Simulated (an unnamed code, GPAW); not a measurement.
# A Ag chain with two Mg atoms in line: relaxation, then transmission at several levels, part 2 of 4

How well does a Ag chain with two Mg atoms in line conduct once its atoms have relaxed, and how much do cheaper levels lose?

GPAW 26.7.0 and the unnamed code; unnamed-code plane waves; relaxation of the junction with the lead ends held; PAW set soft_1 (the session's first sound run).

So far. Step 2 (Relaxing the atoms): The relaxation lowered the energy of the cell by 0.107 eV.

### 3. Plane-wave reference (PBE)

A plane-wave run comes first: its basis does not favour the atoms, so it serves as the reference for the orbital bases.

This step: unnamed-code plane waves; Landauer transmission by layers, zero bias; PAW set soft_1 (unnamed code).

File input.yaml:

```yaml
crystal:
  lattice:
    - [9.0, 0.0, 0.0]
    - [0.0, 9.0, 0.0]
    - [0.0, 0.0, 43.1284]
  atoms:
    - { symbol: Ag, position: [0.5, 0.5, 0.0308381484] }
    - { symbol: Ag, position: [0.5, 0.5, 0.0925144452] }
    - { symbol: Ag, position: [0.5, 0.5, 0.1541907421] }
    - { symbol: Ag, position: [0.5, 0.5, 0.2158670389] }
    - { symbol: Ag, position: [0.5, 0.5, 0.2775433357] }
    - { symbol: Ag, position: [0.4576273323, 0.4860646386, 0.3393492255] }
    - { symbol: Ag, position: [0.5092112505, 0.5016810903, 0.4016558372] }
    - { symbol: Mg, position: [0.5007354431, 0.4985673775, 0.4628606332] }
    - { symbol: Mg, position: [0.4984528824, 0.4994213781, 0.5359642748] }
    - { symbol: Ag, position: [0.4939463321, 0.5021498761, 0.5971356108] }
    - { symbol: Ag, position: [0.5243039243, 0.4876808718, 0.6600947532] }
    - { symbol: Ag, position: [0.5, 0.5, 0.7224566643] }
    - { symbol: Ag, position: [0.5, 0.5, 0.7841329611] }
    - { symbol: Ag, position: [0.5, 0.5, 0.8458092579] }
    - { symbol: Ag, position: [0.5, 0.5, 0.9074855548] }
    - { symbol: Ag, position: [0.5, 0.5, 0.9691618516] }
kpoints:
  mp_grid: { grid: [1, 1, 2] }
hamiltonian:
  xc: pbe
  pseudopotentials: { kind: paw, paw: { folder: soft_1 } }
scf:
  occupations: { method: fermi_dirac, width: 0.1 }
output:
  transmission:
    leads: [[0, 1]]
    e_range: [-2, 2]
    de: 0.025
    kmesh: [1, 1]
    reduced_basis: true
  write_potential: true
  write_density: true
  volumetric_format: npy
  elf: true
```

Started as:

```console
dft run input.yaml --threads 4 --pin off --max-ram 8192MiB --backend cpu --events-out ev --progress --plain --runs-dir out
```

Numbers of over 12 decimals in the logs are rounded to 6 here.

What it wrote:

```text
[...]
Crystal: 16 atoms, lattice volume = 3493.400 Å³
Basis set: ecut = 420 eV, 68157 PW (Γ)
Bands: 172, of which v1, the nominal top of the filled ones, is band 143 counted from 1 (142 counted from 0)
Symmetry: 1 space group operations
[...]
k-points: 2
[...]
SCF iter   1: F=—  HF=-110096.866218 eV  |F-HF|=—  |Δ(HF+E_count)|=         —  Δρ=6.11e-3  dr2=1.00e1  ethr=3.10e-3  ⟨swp⟩=10.0  Hψ=1638  notcnv=0  defer=3
[...]
SCF iter  10: F=-110095.817768 eV  HF=-110095.817768 eV  |F-HF|=1.61e-8  |Δ(HF+E_count)|=   1.08e-7  Δρ=6.20e-7  dr2=1.28e-8  ethr=3.50e-11  ⟨swp⟩=3.5  Hψ=771  notcnv=0
SCF 1 converged in 10 iterations: F = -110095.817768 eV  dr2 = 1.28e-8
[...]
transmission: 54 of 324 steps passed
transmission: 108 of 324 steps passed
[...]
transmission: 324 of 324 steps passed
WARN: The output density's exchange-correlation potential varies sharply where the density is thin. Do not read a vacuum level from v_tot or v_xc, or from such a field of the output density. On a cell that repeats whose density bears no net charge and no dipole along the vacuum's axis use v_es (v_loc + v_h of the components); under efield.dipole_correction with no amplitude use v_es + v_field, which holds any externa [...]
SCF converged after 10 iterations
Free energy (F): -110095.817768 eV
[...]
Internal energy: -110095.615532 eV  (E = F + TS)
E sigma→0 (E₀):  -110095.716650 eV
Entropy (-TS):   -0.202236 eV (-12.640 meV/atom)
Fermi energy:    -3.078671 eV
[...]
--- Band table (eV) ---
  k-point 0: bands = [... 139 lower, -3.8527, -3.8483, -3.4072, -3.3834, -2.7552, -2.6713, -1.8521, -1.6868, ... 25 higher]
  k-point 1: bands = [... 139 lower, -4.0035, -3.6542, -3.6429, -3.1069, -3.0642, -2.3396, -2.2081, -1.5614, ... 25 higher]
--- Transmission ---
  basis      : 717 plane waves across, 54 finite elements along
  points     : 1, standing for a mesh of 1 x 1
  filling    : by the input's occupations and mesh, since the crystals that have channels conduct as metals do. If one of these is a semiconductor, that mesh has misplaced its level
  energies   : 161 from -2.000000 to 2.000000 eV about the Fermi level, 0.025000 eV apart; the leads are filled to 0.000000 eV, and channels, transmission and decay are at 0.000000 eV
  crystal 0  : Ag1, at the sites [0, 1], period 2.6600 Å, over 26.60 Å; its Hamiltonian steps by up to 4.4 meV
    offset         : up to 0.0000 Å between an atom of the period and one for which it stands
    filled         : 11.5 meV over the level at which it is neutral
    channels       : 1.000000e0 a spin
    conductance    : 9.5655e13 S/m² at 300 K; may be off by some 0.0 % by where its bands' edges are placed, 0.0 % from the distance to neutral
  junction   : crystal 0 to crystal 0, 0.70 to 41.17 Å
    transmission   : 9.606000e-1 a spin
    error estimate : 4.338392e-5 a spin from the reduction of the transverse basis, at the most 7.635288e-4 at -1.025000 eV
    conductance    : 9.1847e13 S/m² at 300 K (9.1847e13 on every other energy)
    error estimate : 0.0 % from the energy spacing and 0.0 % from band edges of the leads and from resonances (wavevectors taken as independent; lower de), 0.0 % from the reduction of the transverse basis, 0.1 % from the steps of its leads' Hamiltonians or their offsets (lay more layers), 0.1 % from the distance to neutral
    resistance     : 4.3347e-4 Ω µm² beyond half of each lead's own
```

Wall time 95 s (4 threads of Arm Neoverse V2, shared host); peak memory 5.1 GiB; 4.6 min of CPU time.

This step gave:

```yaml
free_energy: -110095.8178 eV
lead_level: 0 eV from the Fermi level
transmission_at_the_fermi_level_one_spin: 0.9606
open_channels_of_the_lead_at_the_fermi_level_one_spin: 1
step_of_the_potential_along_the_lead: 4.4 meV
offset_of_the_lead: 0 Å
filling_of_the_lead_less_its_bulk_value_in_size: 11.5 meV
conductance: 0.9602 G₀
```

One spin. Table of transmission, zone mean by energy, zero at the Fermi level:

```tsv
energy (eV)	transmission, zone mean
-2.000	6.2e-5
-1.800	1.0e-8
-1.600	0
-1.400	0
-1.200	0
-1.000	0.996
-0.825	0.999
-0.800	0.999
-0.600	0.995
-0.400	0.986
-0.200	0.977
0.000	0.961
0.200	0.930
0.400	0.890
0.600	0.852
0.800	0.822
1.000	0.800
1.200	0.787
1.400	0.776
1.525	0.931
1.600	0.795
1.800	0.789
2.000	0.789
```

One spin. Table of open channels, zone mean by energy, zero at the Fermi level:

energy (eV), open channels, zone mean and a bar:
```
   -2.000       3.00 ##############################
   -1.800       1.00 ##########
   -1.600       0.00 
   -1.400       0.00 
   -1.200       0.00 
   -1.000       1.00 ##########
   -0.800       1.00 ##########
   -0.600       1.00 ##########
   -0.400       1.00 ##########
   -0.200       1.00 ##########
    0.000       1.00 ##########
    0.200       1.00 ##########
    0.400       1.00 ##########
    0.600       1.00 ##########
    0.800       1.00 ##########
    1.000       1.00 ##########
    1.200       1.00 ##########
    1.400       1.00 ##########
    1.600       1.00 ##########
    1.800       1.00 ##########
    2.000       1.00 ##########
```

Crystal 0, spin -, k parallel (0, 0); distinct values, listed up to 1.5 1/Å. Table of Im kz of the slowest decaying states by energy, zero at the Fermi level:

```tsv
energy (eV)	decay 1 (Å⁻¹)	decay 2 (Å⁻¹)	decay 3 (Å⁻¹)	decay 4 (Å⁻¹)
-2.000	0.584	0.773	1.34	1.35
-1.800	0.191	0.191	0.513	0.869
-1.600	0.195	0.280	0.280	0.431
-1.400	0.294	0.330	0.339	1.00
-1.200	0.186	0.368	0.382	0.382
-1.000	0.416	0.430	1.09	1.09
-0.800	0.442	0.484	1.13	1.13
-0.600	0.463	0.463	0.531	1.16
-0.400	0.479	0.479	0.573	1.16
-0.200	0.491	0.612	1.14	1.19
0.000	0.500	0.646	1.12	1.17
0.200	0.505	0.677	1.09	1.15
0.400	0.507	0.706	1.07	1.13
0.600	0.506	0.731	1.04	1.11
0.800	0.502	0.755	1.01	1.10
1.000	0.495	0.776	0.986	1.08
1.200	0.484	0.796	0.958	1.06
1.400	0.471	0.814	0.929	1.04
1.600	0.454	0.830	0.899	1.03
1.800	0.433	0.845	0.868	1.01
2.000	0.408	0.836	0.859	0.978
```

Crystal 0, spin -, k parallel (0, 0). Table of Re kz of states that move upwards by energy, zero at the Fermi level:

```tsv
energy (eV)	channel 1 (Å⁻¹)	channel 2 (Å⁻¹)	channel 3 (Å⁻¹)
-2.000	-0.109	-0.109	0.938
-1.800	1.08	-	-
-1.600	-	-	-
-1.400	-	-	-
-1.200	-	-	-
-1.000	0.193	-	-
-0.800	0.326	-	-
-0.600	0.415	-	-
-0.400	0.485	-	-
-0.200	0.543	-	-
0.000	0.593	-	-
0.200	0.638	-	-
0.400	0.678	-	-
0.600	0.714	-	-
0.800	0.748	-	-
1.000	0.780	-	-
1.200	0.809	-	-
1.400	0.838	-	-
1.600	0.865	-	-
1.800	0.891	-	-
2.000	0.916	-	-
```

The electrostatic potential energy of an electron (with the applied field's), less the Fermi level, planar mean oscillates, so the rows of the table below give means over windows of 2.73 Å about each position, cut where the curve ends. Its first 14 maxima inside the range that stand out by 2 % of the span (Å: eV): 2.6: 4.82, 5.3: 4.82, 7.9: 4.80, 10.6: 4.75, 13.2: 4.63, 16.0: 4.34, 18.4: 3.74, 21.6: 3.29, 24.6: 3.74, 27.2: 4.37, 29.9: 4.65, 32.5: 4.75, 35.2: 4.80, 37.8: 4.82. Its first 14 minima: 1.3: 3.76, 4.0: 3.76, 6.8: 3.75, 9.3: 3.72, 12.1: 3.63, 14.8: 3.44, 17.5: 3.01, 20.0: 1.49, 23.1: 1.51, 25.6: 3.03, 28.3: 3.45, 31.1: 3.64, 33.8: 3.72, 36.4: 3.75.

The electrostatic potential energy of an electron (with the applied field's), less the Fermi level, planar mean by z; means over each step:

```tsv
z (Å)	electrostatic potential energy of an electron (with the applied field's), less the Fermi level, planar mean (eV)
1.36	4.26
4.09	4.26
6.82	4.24
9.55	4.20
12.28	4.11
15.01	3.89
17.74	3.39
20.47	2.59
23.20	2.66
25.93	3.56
28.66	3.98
31.39	4.15
34.12	4.22
36.85	4.24
39.58	4.25
42.31	4.09
```

The valence density, planar mean oscillates, so the rows of the table below give means over windows of 2.73 Å about each position, cut where the curve ends. Its first 14 maxima inside the range that stand out by 2 % of the span (Å: e/Å³): 1.3: 0.238, 4.0: 0.238, 6.6: 0.238, 9.3: 0.238, 11.9: 0.238, 14.7: 0.238, 17.3: 0.235, 20.0: 0.163, 23.1: 0.162, 25.7: 0.239, 28.5: 0.239, 31.2: 0.238, 33.8: 0.238, 36.5: 0.238. Its first 14 minima: 2.7: 0.0114, 5.3: 0.0112, 8.1: 0.0114, 10.6: 0.0112, 13.4: 0.0114, 16.0: 0.0109, 19.1: 0.00979, 21.6: 0.00762, 24.0: 0.00973, 27.2: 0.0107, 29.8: 0.0111, 32.5: 0.0112, 35.1: 0.0114, 37.8: 0.0112.

Valence density, planar mean against z; means over each step:

```tsv
z (Å)	valence density, planar mean (e/Å³)
1.36	0.0862
4.09	0.0862
6.82	0.0863
9.55	0.0863
12.28	0.0864
15.01	0.0864
17.74	0.0864
20.47	0.0433
23.20	0.0440
25.93	0.0867
28.66	0.0863
31.39	0.0863
34.12	0.0864
36.85	0.0864
39.58	0.0866
42.31	0.111
```

ELF in the ca plane at fractional y = 0.486, with atoms of Ag and Mg within 0.2 Å of it. It is the smooth field of the valence electrons, not physical close to the nuclei.

Ten even steps from '0' (0.00) to '9' (0.97), each cell a mean:
```
00000000000000000000000000000000000000000000
00000000000000000000000000000000000000000000
00000000000000000000000000000000000000000000
00000000000000000000000000000000000000000000
00000000000000000000011100000000000000000000
00001000000000000111112222222222222211111110
01111110011110001111223444445555544443322111
11111111111111111122224565567777765555432221
11122211111211111222224652247999742356432222
11233321122222112344324411115999411015422332
12455421123332113455423213322898123313424554
12477531235543213577433122231797132222334675
12466421246864212465424223221897132322334665
12344321245753212344324312213998212214423444
11222211134442111222235631127999621136422332
11122111122322111122235654468888864566422221
11111111111211111112223455566666665554322211
00111111111111100111122222333333333333221111
00000000011111000000111111111111111111111110
00000000000000000000000000000000000000000000
00000000000000000000000000000000000000000000
00000000000000000000000000000000000000000000
00000000000000000000000000000000000000000000
00000000000000000000000000000000000000000000
```
Columns run along c (16.0 Å, from fractional 0.25 to 0.62 of the cell), rows up along a (9.0 Å). Atoms in or near the plane, at fractional coordinates: Ag at (0.28, 0.50), Ag at (0.34, 0.46), Ag at (0.40, 0.51), Mg at (0.46, 0.50), Mg at (0.54, 0.50), Ag at (0.60, 0.49).

Electrostatic potential energy in the ca plane at fractional y = 0.486, with atoms of Ag and Mg within 0.2 Å of it. With pseudopotentials it is smooth inside the atoms' cores, unlike the true potential.

Ten even steps from '0' (-31 eV) to '9' (2 eV), each cell a mean:
```
99999999999999999999999999999999999999999999
99999999999999999999999999999999999999999999
99999999999999999999999999999999999999999999
99999999999999999999999999999999999999999999
99999999999999999999999999999999999999999999
99999999999999999999999999999999999999999999
99999999999999999999999999999999999999999999
99999999999999999999999988889999988899999999
99888899999999999877899887778998877788999888
98532589998889997312488864467888764568886435
86101058873247884011158720016888610037861001
84045037720103772054047600005787400006740340
85023047612721684011158610005887500016740230
87311278611412787312488752147888731157862002
99866789841015899877899876678898876678987557
99999999986578999999999988888999888889999889
99999999999999999999999999899999998999999999
99999999999999999999999999999999999999999999
99999999999999999999999999999999999999999999
99999999999999999999999999999999999999999999
99999999999999999999999999999999999999999999
99999999999999999999999999999999999999999999
99999999999999999999999999999999999999999999
99999999999999999999999999999999999999999999
```
Columns run along c (16.0 Å, from fractional 0.25 to 0.62 of the cell; values clipped at the 3rd and 97th percentile), rows up along a (9.0 Å). Atoms in or near the plane, at fractional coordinates: Ag at (0.28, 0.50), Ag at (0.34, 0.46), Ag at (0.40, 0.51), Mg at (0.46, 0.50), Mg at (0.54, 0.50), Ag at (0.60, 0.49).

Valence density in the ca plane at fractional y = 0.486, with atoms of Ag and Mg within 0.2 Å of it. It is the smooth field of the valence electrons, not physical close to the nuclei.

Ten steps, logarithmic in the rise over the least value, from '0' (0 e/Å³) to '9' (20 e/Å³), each cell a mean:
```
00000000000000000000000000000000000000000000
00000000000000000000000000000000000000000000
00000000000000000000000000000000000000000000
00000000000000000000000000000000000000000000
00000000000000000000000000000000000000000000
00000000000000000000000000000000000000000000
00000000000000000000000000000000000000000000
00000000000000000000000000000000000000000000
00111100000000000122100000000000000000001111
11344310011111012455311011110000011100112443
13578631124542113788631136741000147621125776
23799742247874224899731159961111179951137997
13689742269985213788631148851111169841137997
12466421258985212455321113410000024311125675
01122211136653101122110000000000000000012332
00000000012321000000000000000000000000000110
00000000000000000000000000000000000000000000
00000000000000000000000000000000000000000000
00000000000000000000000000000000000000000000
00000000000000000000000000000000000000000000
00000000000000000000000000000000000000000000
00000000000000000000000000000000000000000000
00000000000000000000000000000000000000000000
00000000000000000000000000000000000000000000
```
Columns run along c (16.0 Å, from fractional 0.25 to 0.62 of the cell), rows up along a (9.0 Å). Atoms in or near the plane, at fractional coordinates: Ag at (0.28, 0.50), Ag at (0.34, 0.46), Ag at (0.40, 0.51), Mg at (0.46, 0.50), Mg at (0.54, 0.50), Ag at (0.60, 0.49).

T at the Fermi level is 0.961 of 1 open channels a spin.

[end of part 2 of 4]

[Logs are printed without paths, hosts, clocks, repeated set-up lines and the standing remarks that a program may print on its own settings, such as how far it seeks lower states.]

[Hosts, paths, dates, database ids (printed as entryN), source tags and the programs' standing remarks are cut or masked in the printed files.]
